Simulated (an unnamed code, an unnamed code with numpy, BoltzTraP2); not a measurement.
# Ca2TeSe (invented, CuAu-ordered zincblende type): deformation potentials from strained cells, part 2 of 2

Wanted: volume and shear deformation potentials of Ca2TeSe (invented, CuAu-ordered zincblende type), with elastic constants from the same runs. The cell was relaxed beforehand at this level; its volume lies 11.3 % under that of the starting entry.

unnamed code; DFT PBEsol, scalar-relativistic, plane waves, PAW.

So far. Step 5 (Strained cell: uniform, -0.5 %): The pressure is 0.47 GPa.

## Step 8: Strained cell: along z, +0.5 % (continued)

From the run's Fermi level; bands 1 to 26 are filled. Levels at the listed points:

```csv
k1,k2,k3,band 24 (eV),band 25 (eV),band 26 (eV),band 27 (eV),band 28 (eV),band 29 (eV)
0,0,0,-1.616,-1.303,-1.303,1.197,1.935,2.93
0.5,0.5,0,-1.612,-1.612,-1.554,1.454,1.766,2.949
0,0.5,0,-1.966,-1.912,-1.197,2.503,2.907,3.003
0.5,0,0,-1.966,-1.912,-1.197,2.503,2.907,3.003
```

## Step 9: Strained cell: along z, -0.5 %

The same strain reversed: the difference of the two runs gives the linear term.

The cell differs from the one that the last finished run ended in (c 6.665 → 6.599 Å).

File input.yaml:

```yaml
crystal:
  lattice:
    - [4.8106265429, 0.0, 0.0]
    - [0.0, 4.8106265429, 0.0]
    - [0.0, 0.0, 6.5986652715]
  atoms:
    - { symbol: Se, position: [0.0, 0.0, 0.0] }
    - { symbol: Te, position: [0.5, 0.5, 0.5] }
    - { symbol: Ca, position: [0.0, 0.5, 0.2263429751] }
    - { symbol: Ca, position: [0.5, 0.0, 0.7736570249] }
kpoints:
  mp_grid: { grid: [6, 6, 4] }
hamiltonian:
  xc: pbesol
scf:
  occupations: { method: gaussian, width: 0.01 }
  n_extra_bands: 7
output:
  forces: true
  stress: true
  eigenvalues: true
  eigenstates:
    kpoints: [[0.0, 0.0, 0.0], [0.5, 0.5, 0.0], [0.0, 0.5, 0.0], [0.5, 0.0, 0.0]]
  write_potential: true
  volumetric_format: npy
relax:
  adjacent_minimum: "off"
  f_tol: 0.002
  max_steps: 30
```

Run with:

```sh
> dft run input.yaml --threads 2 --pin off --max-ram 5120MiB --backend cpu --events-out ev --progress --plain --runs-dir out
```

Numbers of over 12 decimals in the logs are rounded to 6 here.

Log:

```text
[...]
Crystal: 4 atoms, lattice volume = 152.707 Å³
Basis set: ecut = 420 eV, 2963 PW (Γ), exchange–correlation on 72×72×90 points (8 copies of the dense FFT grid, shifted against one another)
Bands: 33, of which v1, the nominal top of the filled ones, is band 26 counted from 1 (25 counted from 0)
Symmetry: 8 space group operations
[...]
k-point 29: bands = [... 22 lower, 2.6888, 2.6888, 3.0488, 3.1622, 6.6113, 6.9374, 7.8393, 7.8393, ... 3 higher]
--- Relaxed structure (4 steps of the walk, 4 accepted, 0 SCFs on fresh bases) ---
  F+E_penalty+E_count = -15919.29313074 eV   max|allowed force component| = 3.636e-5 eV/Å
  atoms:
    - { symbol: Se, position: [0, 0, 0] }
    - { symbol: Te, position: [0.5, 0.5, 0.500000] }
    - { symbol: Ca, position: [0, 0.5, 0.226083] }
    - { symbol: Ca, position: [0.5, 0, 0.773917] }
[key lines of the parts left out:]
SCF converged after 2 iterations
Free energy (F): -15919.293131 eV
Fermi energy:    4.829894 eV
P = ⅓ Tr σ = 0.1473 GPa (1.473 kbar)
```

It took 28 s on 2 threads of Arm Neoverse V2, shared host; peak memory 0.46 GiB.

From the run's Fermi level; bands 1 to 26 are filled. Levels at the listed points:

```csv
k1,k2,k3,band 24 (eV),band 25 (eV),band 26 (eV),band 27 (eV),band 28 (eV),band 29 (eV)
0,0,0,-1.612,-1.316,-1.316,1.213,1.949,2.945
0.5,0.5,0,-1.605,-1.605,-1.547,1.444,1.76,2.963
0,0.5,0,-1.982,-1.91,-1.213,2.498,2.904,3.005
0.5,0,0,-1.982,-1.91,-1.213,2.498,2.904,3.005
```

## Step 10: Deformation potentials

Levels of different cells share no zero. Differences between bands need none; single edges are taken against the potential at the nuclei and a deep semicore band.

This step: DFT PBEsol, scalar-relativistic, plane waves, PAW (unnamed code with numpy post-processing).

This step gave:

```
modulus for uniform scaling (Voigt)     : 30.6 GPa
conduction volume potential             : -1.032 eV, from the deepest semicore band
valence volume potential                : -0.153 eV, from the deepest semicore band
longitudinal constants                  : 38.3, 38.3, 28.6 GPa, along x, y and z of the run's Cartesian frame, ions relaxed
effective acoustic potentials           : 1.06, 2.19 eV, electrons and holes, as the scattering model takes them: the volume part, with a shear part where a uniaxial potential or b and d were obtained; below cubic symmetry the r.m.s. over the strain directions that were run, each counted once
bulk modulus                            : 28.2 GPa
volume deformation potential of the gap : -0.879 eV, dE_gap/dlnV
pressure coefficient of the gap         : 171.9 meV/GPa
```

Central differences at +-0.005; hydro per unit volume strain; mean over a degenerate set; potential at the nuclei: smooth potential under a Gaussian of 0.2 Å, mean over atoms; neither reference gives absolute potentials. Deformation, by row:

```csv
strain,band,point,kx (Å⁻¹),ky (Å⁻¹),kz (Å⁻¹),"dE/d(strain), from the electrostatic potential at the nuclei (eV)",the same from the deepest semicore band (eV),lowest branch less the mean (eV),highest branch less the mean (eV)
hydro,conduction,Γ,0,0,0,1.054,-1.032,-,-
hydro,conduction,M,-0.653,-0.653,0,2.61,0.525,-,-
hydro,valence,X,0,-0.653,0,1.933,-0.153,-,-
xx,conduction,Γ,0,0,0,1.417,-0.909,-,-
xx,conduction,M,-0.653,-0.653,0,2.445,0.119,-,-
xx,valence,X,0,-0.653,0,-0.985,-3.311,-,-
xx,valence,X,-0.653,0,0,2.934,0.607,-,-
zz,conduction,Γ,0,0,0,0.487,-1.187,-,-
zz,conduction,M,-0.653,-0.653,0,3.043,1.369,-,-
zz,valence,X,0,-0.653,0,3.66,1.986,-,-
```

One per cent more volume, by uniform scaling, moves the gap of 2.41 eV by -9 meV.

## Step 11: Results

| Quantity | Value |
| --- | --- |
| modulus for uniform scaling (Voigt) | 30.6 GPa |
| conduction volume potential | -1.032 eV, from the deepest semicore band |
| valence volume potential | -0.153 eV, from the deepest semicore band |
| longitudinal constants | 38.3, 38.3, 28.6 GPa, along x, y and z of the run's Cartesian frame, ions relaxed |
| effective acoustic potentials | 1.06, 2.19 eV, electrons and holes, as the scattering model takes them: the volume part, with a shear part where a uniaxial potential or b and d were obtained; below cubic symmetry the r.m.s. over the strain directions that were run, each counted once |
| bulk modulus | 28.2 GPa |
| volume deformation potential of the gap | -0.879 eV, dE_gap/dlnV |
| pressure coefficient of the gap | 171.9 meV/GPa |

**Reading.** The gap changes by -0.88 eV per unit of uniform volume strain, and by 172 meV per GPa of hydrostatic pressure. Uniform shrinking of the cell opens the gap. Pressure strains the axes unevenly, so the pressure coefficient follows from the strain along each axis and is not the volume potential over the bulk modulus. Differences between bands need no reference. Shifts of a single edge depend on the reference, and neither one used here is absolute. Spin–orbit coupling is left out, which can shift and split bands of the heavier elements. The structure was built on a prototype and is not known to exist; its stability against other structures was not tested. Below cubic symmetry pressure strains the axes unequally, so the pressure coefficient is built from the potentials along the axes and differs from −a/B.

[Launcher and loader lines and one remark on files are left out of these logs.]

[Logs are printed without paths, hosts, clocks, repeated set-up lines and the standing remarks that a program may print on its own settings, such as how far it seeks lower states.]

[Hosts, paths, dates, database ids (printed as entryN), source tags and the programs' standing remarks are cut or masked in the printed files.]
